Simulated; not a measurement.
Entries from a set of simulations; values are calculated unless marked as measured.

**Simulated STM of Nb2NOF MXene, 2 layers, AB**

The cell holds 10 atoms: 2 F, 4 Nb, 2 N and 2 O. Its edges and angles: a = 3.109 Å, b = 3.109 Å, c = 29.172 Å, α = 90.0°, β = 90.0°, γ = 120.0°. Vacuum lies along c.

| Item | Value |
| --- | --- |
| method | plane-wave DFT, LDA, built-in PAW; Tersoff-Hamann images (and 1 further level or step) |
| program | unnamed code |
| settings of one run | cutoff 600 eV, 24×24×1 k-mesh, Fermi-Dirac occupations, smearing width 0.05 eV, surface Nb2NOF MXene, 2 layers, AB, biases (-0.8, -2, -3, 0.8, 2, 3) V, heights (2.5, 4) Å |
| cost | 4 runs, 5.4 min in all on 2 threads of Intel Xeon Platinum 8488C (Sapphire Rapids), shared host (the runs of this entry) |
| notes | The program’s warnings: published levels not confirmed and xc potential rough in thin density. The main runs have no spin polarisation; a magnetic state could lie lower and would change these results. Spin-orbit coupling is left out. The MXene’s terminations sit over the metal atoms of its far layer; the site over carbon or nitrogen, which some compounds prefer, was not run. |
| work function | 5.62 eV |
| filled states, sample bias -0.8 V, setpoint the mean density at 2.5 Å | corrugation 0.38 Å, highest over O |
| filled states, sample bias -0.8 V, setpoint the mean density at 4 Å | corrugation 0.093 Å, highest over O |
| filled states, sample bias -2 V, setpoint the mean density at 2.5 Å | corrugation 0.36 Å, highest over O |
| filled states, sample bias -2 V, setpoint the mean density at 4 Å | corrugation 0.094 Å, highest over O |
| filled states, sample bias -3 V, setpoint the mean density at 2.5 Å | corrugation 0.41 Å, highest over O |
| filled states, sample bias -3 V, setpoint the mean density at 4 Å | corrugation 0.14 Å, highest over O |
| empty states, sample bias +0.8 V, setpoint the mean density at 2.5 Å | corrugation 0.84 Å, highest over Nb |
| empty states, sample bias +0.8 V, setpoint the mean density at 4 Å | corrugation 0.39 Å, highest over Nb |
| empty states, sample bias +2 V, setpoint the mean density at 2.5 Å | corrugation 0.28 Å, highest over O |
| empty states, sample bias +2 V, setpoint the mean density at 4 Å | corrugation 0.030 Å, highest over Nb |
| empty states, sample bias +3 V, setpoint the mean density at 2.5 Å | corrugation 0.11 Å, highest over O |
| empty states, sample bias +3 V, setpoint the mean density at 4 Å | corrugation 0.0084 Å, too flat to name a site |

The bright spots lie over O in the filled states and over Nb or, by bias and height, over O in the empty states, with corrugations from 0.0084 to 0.84 Å. Between 3 and 5 Å the density falls as exp(−2κz) with κ from 1.00 to 1.54 Å⁻¹, so the current drops by a factor of 7.4 to 22 per ångström.

[Hosts, paths, dates, database ids (printed as entryN), source tags and the programs' standing remarks are cut or masked in the printed files.]
